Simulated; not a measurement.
## Zr(0001) / 4.25 Å vacuum / Zr(0001) under bias

Aim: the current through Zr(0001) / 4.25 Å vacuum / Zr(0001) against voltage, with the density solved under bias.

Calculated with an electronic-structure code; plane-wave DFT, PBE, PAW files; density and current solved under bias between two reservoirs (Landauer), atoms on ideal sites; PAW set soft_1.

**1. The starting structure**

The cell holds 20 atoms: 20 Zr. Its edges and angles: a = 3.232 Å, b = 3.232 Å, c = 64.573 Å, α = 90.0°, β = 90.0°, γ = 120.0°. It derives from Zr. Regions: left lead, 10 atoms (10 Zr); right lead, 10 atoms (10 Zr). Vacuum lies along c.

**2. The bias sweep**

The density is solved on a 7×7 mesh with one point along the slab's normal, since vacuum closes the cell; the transmission takes a finer 20×20 mesh, because tunnelling weighs small parts of the zone. The current is taken at 300 K, and the energy step of 0.036 eV resolves that Fermi function; the density is filled with the wider smearing of 0.1 eV, which the coarser mesh needs. The outer part of each lead acts as a reservoir.

File input.yaml:

```yaml
crystal:
  lattice:
    - [3.232, 0.0, 0.0]
    - [-1.616, 2.798994105, 0.0]
    - [0.0, 0.0, 64.573]
  atoms:
    - { symbol: Zr, position: [0.3333333333, 0.6666666667, 0.1084044415] }
    - { symbol: Zr, position: [0.6666666667, 0.3333333333, 0.1482585601] }
    - { symbol: Zr, position: [0.3333333333, 0.6666666667, 0.1881126787] }
    - { symbol: Zr, position: [0.6666666667, 0.3333333333, 0.2279667973] }
    - { symbol: Zr, position: [0.3333333333, 0.6666666667, 0.2678209159] }
    - { symbol: Zr, position: [0.6666666667, 0.3333333333, 0.3076750345] }
    - { symbol: Zr, position: [0.3333333333, 0.6666666667, 0.3475291531] }
    - { symbol: Zr, position: [0.6666666667, 0.3333333333, 0.3873832716] }
    - { symbol: Zr, position: [0.3333333333, 0.6666666667, 0.4272373902] }
    - { symbol: Zr, position: [0.6666666667, 0.3333333333, 0.4670915088] }
    - { symbol: Zr, position: [0.6666666667, 0.3333333333, 0.5329084912] }
    - { symbol: Zr, position: [0.3333333333, 0.6666666667, 0.5727626098] }
    - { symbol: Zr, position: [0.6666666667, 0.3333333333, 0.6126167284] }
    - { symbol: Zr, position: [0.3333333333, 0.6666666667, 0.6524708469] }
    - { symbol: Zr, position: [0.6666666667, 0.3333333333, 0.6923249655] }
    - { symbol: Zr, position: [0.3333333333, 0.6666666667, 0.7321790841] }
    - { symbol: Zr, position: [0.6666666667, 0.3333333333, 0.7720332027] }
    - { symbol: Zr, position: [0.3333333333, 0.6666666667, 0.8118873213] }
    - { symbol: Zr, position: [0.6666666667, 0.3333333333, 0.8517414399] }
    - { symbol: Zr, position: [0.3333333333, 0.6666666667, 0.8915955585] }
kpoints:
  mp_grid: { grid: [7, 7, 1] }
hamiltonian:
  xc: pbe
  pseudopotentials: { kind: paw, paw: { folder: soft_1 } }
scf:
  occupations: { method: fermi_dirac, width: 0.1 }
  max_iter: 80
output:
  current_voltage:
    leads: [[4, 6], [14, 16]]
    bias: [0.3, 0.6, 1.0, 1.5, 2.0]
    kmesh: [20, 20]
    de: 0.036
    electrode_ends: [9, 10]
  write_potential: true
  write_density: true
  volumetric_format: npy
  elf: true
```

Started as:

```console
dft run input.yaml --threads 4 --pin off --max-ram 15360MiB --backend cpu --events-out ev --progress --plain --runs-dir out
```

Numbers of over 12 decimals in the logs are rounded to 6 here.

The log of the run:

```text
Engine: dft, aarch64-unknown-linux-gnu
Pseudopotentials: kind: paw
Pseudopotential: Zr, paw, valence charge 12, recommended cutoff 420 eV (normal), soft_1/Zr.paw
Functional definition: PBE
  parameter kappa = 0.804
  parameter beta = 0.066725
  exchange = pbe_x(kappa = kappa, mu = beta*pi^2/3)
  correlation = pbe_c(beta = beta)
Crystal: 20 atoms, lattice volume = 584.150 Å³
Basis set: ecut = 420 eV, 11615 PW (Γ)
Bands: 144, of which v1, the nominal top of the filled ones, is band 120 counted from 1 (119 counted from 0)
Symmetry: 12 space group operations
Space group: P-6m2 (ITA 187), of the structure as read, at distance tolerance 8.4e-5 Å
k-points: 8 of 49 (time reversal used)
Non-local potential: Zr, projectors of the file, l = 0: 3, l = 1: 2, l = 2: 2, l = 3: 1
PAW form: soft (Blöchl's): semilocal exchange-correlation on the pseudo side does not see the compensation charge
PAW one-centre angular grid: Zr, 590 points (default); XC on 64 Gauss nodes
Initial density: superposition of atomic densities (neutral atoms: chi_scale 0, normalization atom)
Initial wavefunctions: pseudopotential atomic-orbital guess
Functional: x = pbe(κ = 0.804, μ = 0.219515), c = pbe(β = 0.066725)
SCF iter   1: F=—  HF=-83680.876529 eV  |F-HF|=—  |Δ(HF+E_count)|=         —  Δρ=3.52e-2  dr2=2.93e2  ethr=3.10e-3  ⟨swp⟩=9.6  Hψ=5267  notcnv=0
preconditioner: auto → LDOS  [metal: Δε(μ)=0.028 eV  Ē_g=2.617 eV  σ=0.100 eV  W_gap=0.07  n_scr=138 (ndim 8)  ℏωp=13.7 eV  f_vac=0.153  D(μ)=30.74/eV (n_scr^D=320)  β→1.0]
SCF iter   2: F=—  HF=-83682.278925 eV  |F-HF|=—  |Δ(HF+E_count)|=    1.40e0  Δρ=3.61e-2  dr2=1.07e3  ethr=3.10e-3  ⟨swp⟩=11.5  Hψ=6872  notcnv=0  defer=1  recentre
SCF iter   3: F=—  HF=-83675.512595 eV  |F-HF|=—  |Δ(HF+E_count)|=    6.77e0  Δρ=1.73e-2  dr2=7.02e1  ethr=3.10e-3  ⟨swp⟩=11.8  Hψ=5735  notcnv=0  defer=2
SCF iter   4: F=—  HF=-83674.560254 eV  |F-HF|=—  |Δ(HF+E_count)|=   9.52e-1  Δρ=7.86e-3  dr2=4.77e1  ethr=3.10e-3  ⟨swp⟩=6.6  Hψ=2519  notcnv=0  defer=3
SCF iter   5: F=—  HF=-83674.458184 eV  |F-HF|=—  |Δ(HF+E_count)|=   1.02e-1  Δρ=4.55e-3  dr2=1.60e1  ethr=3.10e-3  ⟨swp⟩=1.8  Hψ=1323  notcnv=0
SCF iter   6: F=—  HF=-83674.369185 eV  |F-HF|=—  |Δ(HF+E_count)|=   8.90e-2  Δρ=7.90e-4  dr2=5.76e-2  ethr=3.10e-3  ⟨swp⟩=1.0  Hψ=1152  notcnv=0
SCF iter   7: F=—  HF=-83674.363701 eV  |F-HF|=—  |Δ(HF+E_count)|=   5.48e-3  Δρ=3.59e-4  dr2=1.19e-2  ethr=2.40e-5  ⟨swp⟩=5.9  Hψ=2825  notcnv=0
SCF iter   8: F=—  HF=-83674.363894 eV  |F-HF|=—  |Δ(HF+E_count)|=   1.93e-4  Δρ=1.81e-4  dr2=1.90e-2  ethr=4.94e-6  ⟨swp⟩=2.8  Hψ=1662  notcnv=0
SCF iter   9: F=—  HF=-83674.363859 eV  |F-HF|=—  |Δ(HF+E_count)|=   3.51e-5  Δρ=8.19e-5  dr2=5.40e-3  ethr=4.94e-6  ⟨swp⟩=1.0  Hψ=1152  notcnv=0
SCF iter  10: F=—  HF=-83674.363849 eV  |F-HF|=—  |Δ(HF+E_count)|=   9.50e-6  Δρ=3.62e-5  dr2=9.80e-4  ethr=2.25e-6  ⟨swp⟩=1.9  Hψ=1196  notcnv=0
SCF iter  11: F=—  HF=-83674.363840 eV  |F-HF|=—  |Δ(HF+E_count)|=   8.88e-6  Δρ=6.22e-6  dr2=1.25e-5  ethr=4.09e-7  ⟨swp⟩=3.4  Hψ=1638  notcnv=0
SCF iter  12: F=—  HF=-83674.363847 eV  |F-HF|=—  |Δ(HF+E_count)|=   7.15e-6  Δρ=2.94e-6  dr2=2.41e-7  ethr=5.22e-9  ⟨swp⟩=5.5  Hψ=2481  notcnv=0
SCF iter  13: F=-83674.363847 eV  HF=-83674.363847 eV  |F-HF|=4.93e-8  |Δ(HF+E_count)|=   1.73e-7  Δρ=1.34e-6  dr2=6.50e-8  ethr=4.17e-11  ⟨swp⟩=19.0  Hψ=4664  notcnv=0
SCF 1 converged in 13 iterations: F = -83674.363847 eV  dr2 = 6.50e-8
  greatest PAW one-centre occupation: 0.997 electrons in one spin orbital (limit 2), on the Zr atom at site 17 (counted from 0), in its partial waves of l = 0
bias +0 V, iteration  1: dr2 1.55e-1 eV, mean Fermi level 10.3572 eV
bias +0 V, iteration  2: dr2 1.43e-3 eV, mean Fermi level 10.3571 eV
bias +0 V, iteration  3: dr2 1.02e-4 eV, mean Fermi level 10.3593 eV
bias +0 V, iteration  4: dr2 1.84e-5 eV, mean Fermi level 10.3593 eV
bias +0 V, iteration  5: dr2 2.03e-6 eV, mean Fermi level 10.3592 eV
bias +0 V, iteration  6: dr2 6.97e-8 eV, mean Fermi level 10.3593 eV
bias +0.3 V, iteration  1: dr2 1.73e2 eV, mean Fermi level 10.3394 eV
bias +0.3 V, iteration  2: dr2 7.01e0 eV, mean Fermi level 10.3626 eV
bias +0.3 V, iteration  3: dr2 4.22e-1 eV, mean Fermi level 10.3617 eV
bias +0.3 V, iteration  4: dr2 2.21e-3 eV, mean Fermi level 10.3624 eV
bias +0.3 V, iteration  5: dr2 4.08e-4 eV, mean Fermi level 10.3625 eV
bias +0.3 V, iteration  6: dr2 1.86e-5 eV, mean Fermi level 10.3624 eV
bias +0.3 V, iteration  7: dr2 2.62e-6 eV, mean Fermi level 10.3625 eV
bias +0.3 V, iteration  8: dr2 2.70e-7 eV, mean Fermi level 10.3625 eV
bias +0.3 V, iteration  9: dr2 2.86e-8 eV, mean Fermi level 10.3625 eV
bias +0.6 V, iteration  1: dr2 5.20e-1 eV, mean Fermi level 10.3623 eV
bias +0.6 V, iteration  2: dr2 1.18e-1 eV, mean Fermi level 10.3656 eV
bias +0.6 V, iteration  3: dr2 1.11e-2 eV, mean Fermi level 10.3652 eV
bias +0.6 V, iteration  4: dr2 1.76e-3 eV, mean Fermi level 10.3654 eV
bias +0.6 V, iteration  5: dr2 9.10e-5 eV, mean Fermi level 10.3653 eV
bias +0.6 V, iteration  6: dr2 2.29e-5 eV, mean Fermi level 10.3653 eV
bias +0.6 V, iteration  7: dr2 1.97e-6 eV, mean Fermi level 10.3653 eV
bias +0.6 V, iteration  8: dr2 1.66e-7 eV, mean Fermi level 10.3653 eV
bias +0.6 V, iteration  9: dr2 4.61e-9 eV, mean Fermi level 10.3653 eV
[...]
bias +2 V, iteration  6: dr2 7.21e-3 eV, mean Fermi level 10.3443 eV
bias +2 V, iteration  7: dr2 1.95e-3 eV, mean Fermi level 10.3431 eV
bias +2 V, iteration  8: dr2 5.94e-4 eV, mean Fermi level 10.3428 eV
bias +2 V, iteration  9: dr2 6.24e-5 eV, mean Fermi level 10.3429 eV
bias +2 V, iteration 10: dr2 3.12e-6 eV, mean Fermi level 10.3428 eV
bias +2 V, iteration 11: dr2 6.64e-7 eV, mean Fermi level 10.3428 eV
bias +2 V, iteration 12: dr2 2.45e-7 eV, mean Fermi level 10.3428 eV
bias +2 V, iteration 13: dr2 3.52e-8 eV, mean Fermi level 10.3428 eV
transmission: 174 of 1672 steps passed
transmission: 342 of 1672 steps passed
[...]
transmission: 1716 of 1716 steps passed
WARN: The output density's exchange-correlation potential varies sharply where the density is thin. Do not read a vacuum level from v_tot or v_xc, or from such a field of the output density. On a cell that repeats whose density bears no net charge and no dipole along the vacuum's axis use v_es (v_loc + v_h of the components); under efield.dipole_correction with no amplitude use v_es + v_field, which holds any externa [...]
SCF converged after 13 iterations
Free energy (F): -83674.363847 eV
Harris-Foulkes:  -83674.363847 eV  (|F-HF|=4.93e-8)
Internal energy: -83673.475745 eV  (E = F + TS)
E sigma→0 (E₀):  -83673.919796 eV
Entropy (-TS):   -0.888103 eV (-44.405 meV/atom)
Fermi energy:    10.362204 eV
--- Per-component energies (eV) ---
  E_band       = -2811.237390
  E_kinetic    = 6302.569993
  E_local      = -183564.156529  (includes V_loc(G=0)·N_el)
  E_nonlocal   = 1502.923635
  E_hartree    = 89237.355546
  E_xc         = -3084.153276
  E_vxc        = -3643.040993  (∫ρ·V_xc dr)
  E_paw        = -59277.415002  (= ΣΔE_a)
  E_vpaw       = -1884.333287  (= ΣTr[D̂ρ^β])
  E_aug_tail   = -0.000504  (compensation charges beyond the density's cutoff)
  E_ewald      = 65209.400394
  E_smearing   = -0.888103  (= −TS)
  E_closure    = -0.000000  (closes the sum)
  Σ components = -83674.363847   (vs F -83674.363847, Δ=0.00e0)
--- Band table (eV; the first three rows and the last of 8) ---
  k-point 0: bands = [... 116 lower, 11.0582, 11.0664, 11.0664, 11.0666, 11.0666, 11.1179, 11.1353, 11.1353, ... 20 higher]
  k-point 1: bands = [... 116 lower, 10.4781, 10.5088, 10.5202, 10.6329, 10.6336, 10.6908, 10.7045, 10.8325, ... 20 higher]
  k-point 2: bands = [... 116 lower, 9.8955, 9.8971, 10.0560, 10.3069, 10.3070, 10.5761, 10.6023, 10.6573, ... 20 higher]
  k-point 7: bands = [... 116 lower, 9.6955, 9.7404, 10.0543, 10.1400, 10.1447, 10.1962, 10.2313, 10.2854, ... 20 higher]
--- Current–voltage curve ---
  leads      : [4, 6] from 7.00 to 30.16 and [14, 16] from 34.41 to 57.57 Å, reservoirs outside 21.74 and 42.83
  electrodes : end at 30.16 and 34.41 Å
  density    : 273 bands, filled at a thermal energy of 1.000e-1 eV; current at 300 K
  bias (V)   current (A)   every other point   every other energy   edges, levels   drop (V)   electrons moved   misfit (meV)   iterations
        +0      0.0000e0            0.0000e0             0.0000e0        0.0000e0     +0.000            0.00e0           37.8   6
      +0.3     2.4482e-6           2.9994e-6            2.4617e-6       2.9130e-8     +0.233          -2.36e-3           60.5   9
      +0.6     3.1586e-6           4.4923e-6            3.1412e-6       2.0849e-7     +0.491          -4.58e-3           80.3   9
        +1     7.1678e-6           8.0840e-6            7.1285e-6       1.9240e-7     +0.796          -5.36e-3          139.5   11
      +1.5     1.3899e-5           1.3494e-5            1.3940e-5       3.0099e-6     +1.142          -3.27e-3          244.2   12
        +2     1.8120e-5           1.8088e-5            1.8139e-5       4.9155e-7     +1.584           1.22e-2          281.1   13
  At 0 V the conductance is 1.3467e-5 S, 1.4887e14 S/m².
```

It took 30 min on 4 threads of Arm Neoverse V1, shared host; peak memory 3.7 GiB; 1.7 h of CPU time.

Reading the cycles: dr2 is the Hartree energy of the density residual (eV), the measure of convergence; HF is the Harris–Foulkes estimate of the energy, which meets the free energy F at convergence.

This step gave:

* free energy: -83674.3638 eV
* energy at zero smearing: -83673.9198 eV
* Fermi energy: 10.36 eV
* conductance at 0 V: 1.49e14 S/m²
* conductance at 0 V per cell: 0.1738 G₀
* current at 0.3 V: 2.45e-6 A
* voltage drop at 0.3 V: 0.2327 V
* current at 0.6 V: 3.16e-6 A
* voltage drop at 0.6 V: 0.4915 V
* current at 1 V: 7.17e-6 A
* voltage drop at 1 V: 0.7961 V
* current at 1.5 V: 1.39e-5 A
* voltage drop at 1.5 V: 1.142 V
* current at 2 V: 1.81e-5 A
* voltage drop at 2 V: 1.584 V
* cell area: 9.046 Å²

Cell area 9.046 Å². The current through one cell, I by bias:

```tsv
bias (V)	current through one cell, I (μA)
0.000	0
0.300	2.45
0.600	3.16
1.000	7.17
1.500	13.9
2.000	18.1
```

Curves for up to five of the biases; the window between the two Fermi levels is ±V/2. Table of transmission per spin, zone mean by energy, zero at the mean Fermi level; read off at these points:

```tsv
energy (eV)	0 V	0.3 V	0.6 V	1.5 V	2 V
-1.26	-	-	-	-	0.141
-1.15	-	-	-	-	0.0291
-1.04	-	-	-	0.0727	0.0136
-0.97	-	-	-	0.0445	0.0143
-0.86	-	-	-	0.00978	0.0232
-0.76	-	-	-	0.0108	0.0198
-0.65	-	-	-	0.0514	0.0414
-0.54	-	-	0.0272	0.0917	0.0694
-0.47	-	-	0.0653	0.0888	0.0769
-0.36	-	0.0419	0.0803	0.142	0.205
-0.25	0.0478	0.0597	0.0679	0.182	0.307
-0.14	0.119	0.0478	0.0530	0.284	0.303
-0.07	0.157	0.0819	0.00877	0.289	0.285
-0.04	0.129	0.0993	0.0380	0.291	0.295
0.00	0.176	0.108	0.0450	0.268	0.238
0.04	0.194	0.114	0.0961	0.258	0.249
0.14	0.284	0.145	0.0825	0.151	0.272
0.22	0.375	0.192	0.0680	0.116	0.232
0.25	0.347	0.193	0.0743	0.107	0.205
0.36	-	0.308	0.139	0.0428	0.0874
0.47	-	-	0.230	0.0509	0.0776
0.54	-	-	0.250	0.0218	0.0337
0.65	-	-	-	0.0272	0.0404
0.76	-	-	-	0.0317	0.0168
0.86	-	-	-	0.123	0.0104
0.97	-	-	-	0.116	0.0186
1.04	-	-	-	0.147	0.0420
1.15	-	-	-	-	0.0699
1.26	-	-	-	-	0.0903
```

Table of open channels of the leads at 0 V, zone mean by energy, zero at the Fermi level:

```tsv
energy (eV)	channels left	channels right
-0.288	0.383	0.383
-0.252	0.412	0.412
-0.216	0.502	0.502
-0.180	0.495	0.495
-0.144	0.495	0.495
-0.108	0.585	0.585
-0.072	0.57	0.57
-0.036	0.51	0.51
0.000	0.675	0.675
0.036	0.71	0.71
0.072	0.828	0.828
0.108	0.935	0.935
0.144	0.98	0.98
0.180	1.19	1.19
0.216	1.32	1.32
0.252	1.22	1.22
0.288	1.15	1.15
```

Hartree potential energy less that at 0 V, planar mean against z:

```tsv
z (Å)	0.3 V (eV)	0.6 V (eV)	1 V (eV)	1.5 V (eV)	2 V (eV)
0.0	0.0018	0.0037	-0.0061	-0.0171	-0.00686
2.5	0.0840	0.168	0.266	0.390	0.537
5.0	0.153	0.306	0.494	0.728	0.986
7.5	0.153	0.306	0.493	0.727	0.984
10.0	0.153	0.305	0.492	0.724	0.981
12.5	0.151	0.303	0.489	0.720	0.976
15.0	0.147	0.296	0.478	0.703	0.958
17.5	0.141	0.286	0.464	0.680	0.921
20.0	0.132	0.271	0.426	0.615	0.870
22.5	0.119	0.251	0.401	0.578	0.818
25.0	0.0936	0.200	0.348	0.525	0.726
27.5	0.0859	0.190	0.314	0.435	0.585
30.0	0.0532	0.118	0.270	0.484	0.738
32.5	-0.0323	-0.0791	-0.0936	-0.229	-0.572
35.0	-0.0674	-0.139	-0.179	-0.262	-0.502
37.5	-0.0902	-0.195	-0.274	-0.324	-0.512
40.0	-0.0993	-0.217	-0.339	-0.468	-0.638
42.5	-0.113	-0.241	-0.395	-0.578	-0.771
45.0	-0.121	-0.252	-0.425	-0.626	-0.850
47.5	-0.133	-0.272	-0.466	-0.694	-0.925
50.0	-0.141	-0.285	-0.490	-0.743	-0.979
52.5	-0.145	-0.291	-0.502	-0.765	-1.01
55.0	-0.146	-0.293	-0.505	-0.770	-1.01
57.5	-0.146	-0.293	-0.505	-0.770	-1.01
60.0	-0.141	-0.281	-0.482	-0.732	-0.961
62.5	-0.0663	-0.132	-0.232	-0.355	-0.458
```

ELF in the ca plane at fractional y = 0.333, with atoms of Zr within 0.2 Å of it. It is the smooth field of the valence electrons, not physical close to the nuclei.

Ten even steps from '0' (0.00) to '9' (0.77), each cell a mean:
```
32223422688423322233325885234322234432100000
66667526988943676676359889526765556542100000
88888637945953788886369459626887777643100000
66556525989833665565349889425654455542100000
32223322577423322233324774233332223432100000
23442243222233224422432222442244322322100000
23652245323454236522453234542256422221100000
22332243222233223322332222342234222322100000
```
Columns run along c (16.0 Å, from fractional 0.72 to 0.97 of the cell), rows up along a (3.2 Å). Atoms in or near the plane, at fractional coordinates: Zr at (0.77, 0.67), Zr at (0.85, 0.67).

Valence density in the ca plane at fractional y = 0.333, with atoms of Zr within 0.2 Å of it. It is the smooth field of the valence electrons, not physical close to the nuclei.

Ten steps, logarithmic in the rise over the least value, from '0' (0.0 e/Å³) to '9' (4.1 e/Å³), each cell a mean:
```
33443334677643334433346776433344322100000000
33333346999853333333468998643333322100000000
33333347999964333333469999643333322100000000
33333346899853333333458998633333322100000000
34443334677543344433346776433444322100000000
35554333444333345543333443333455432100000000
45664333333333356653333333333566532100000000
34554333444333345543334444333455432100000000
```
Columns run along c (16.0 Å, from fractional 0.72 to 0.97 of the cell), rows up along a (3.2 Å). Atoms in or near the plane, at fractional coordinates: Zr at (0.77, 0.67), Zr at (0.85, 0.67).

Electrostatic potential energy in the ca plane at fractional y = 0.333, with atoms of Zr within 0.2 Å of it. With pseudopotentials it is smooth inside the atoms' cores, unlike the true potential.

Values in eV, 5 rows by 16 columns, each cell a mean:
```
  9   9   3 -29  -2   9   9   6 -27  -7  10   8  12  14  15  15
 12  12  -6 -46 -14  12  12   1 -44 -22  11  12  13  14  15  15
  9   9   2 -30  -3   9   9   6 -28  -8  10   8  12  14  15  15
  1   1  10   5  10   3  -1  10   6   9   6  -3  10  14  14  15
  1   1  10   6  10   3  -1  10   7   9   6  -3  10  14  14  15
```
Columns run along c (16.0 Å, from fractional 0.72 to 0.97 of the cell; values clipped at the 3rd and 97th percentile), rows up along a (3.2 Å). Atoms in or near the plane, at fractional coordinates: Zr at (0.77, 0.67), Zr at (0.85, 0.67).

The biased cycles converged, and the potential of a lead differs from one period to the next by at most 281 meV, more than the few hundredths of an eV wanted.

By hand: at 2 V the transmission averages 0.117 per spin between −V/2 and V/2, so I ≈ G0 T V = 7.748×10⁻⁵ S × 0.117 × 2 V = 1.8e-5 A, against 1.8e-5 A from the program's sum.

**3. Differences of the sweep**

This step: plane-wave DFT, PBE, PAW files; density and current solved under bias between two reservoirs (Landauer), differences of the sweep; PAW set soft_1.

dI/dV by differences against bias:

```tsv
bias (V)	dI/dV by differences (G0 a cell)
0.150	0.105
0.450	0.0306
0.800	0.129
1.250	0.174
1.750	0.109
```

**4. Outcome**

| Item | Value |
| --- | --- |
| conductance at 0 V | 1.5e14 S/m² |
| current density at 0.3 V | 2.71e13 A/m² |
| current density at 0.6 V | 3.49e13 A/m² |
| current density at 1 V | 7.92e13 A/m² |
| current density at 1.5 V | 1.54e14 A/m² |
| current density at 2 V | 2.00e14 A/m² |
| voltage drop at 2 V | 1.58 V |

What this shows: The junction passes 2.0e14 A/m² at 2 V and has a conductance of 1.5e14 S/m² at 0 V. With 0.17 G0 per surface cell the junction lies between tunnelling and contact. 79.2 % of the bias falls between the cuts in the two leads at 2 V, the rest at the reservoirs. I/V changes by a factor of 1.1 from 0.3 to 2 V: the curve is uneven, with I/V off by more between them. I/V reads 1, 0.65, 0.88, 1.1 and 1.1 of its value at 0.3 V along the sweep, and the conductance at 0 V is 1.7 of it. The conductance at 0 V is 1.7 times I/V at 0.3 V: the 0 V transmission averaged over ±0.15 eV is 0.19; the step from there to 0.11 is the change of the transmission under bias. At such a bias the atoms are still frozen at their places and the functional is that of the ground state; both are approximations. The leads' potential fails to repeat by up to 281 meV, more than the few hundredths of an eV wanted. The program's estimate of what unresolved edges and levels may hide is 0.22 times the current at worst; it passes a fifth at 1.5 V, so those currents, and ratios taken from them, are uncertain by as much. On every other k-point the current differs by up to 42 % (at 0.6 V), so the mesh isn't converged. 1 further run is left out: refused by the program, or repeats without effect or without named leads.

[Logs are printed without paths, hosts, clocks, repeated set-up lines and the standing remarks that a program may print on its own settings, such as how far it seeks lower states.]

[Hosts, paths, dates, database ids (printed as entryN), source tags and the programs' standing remarks are cut or masked in the printed files.]
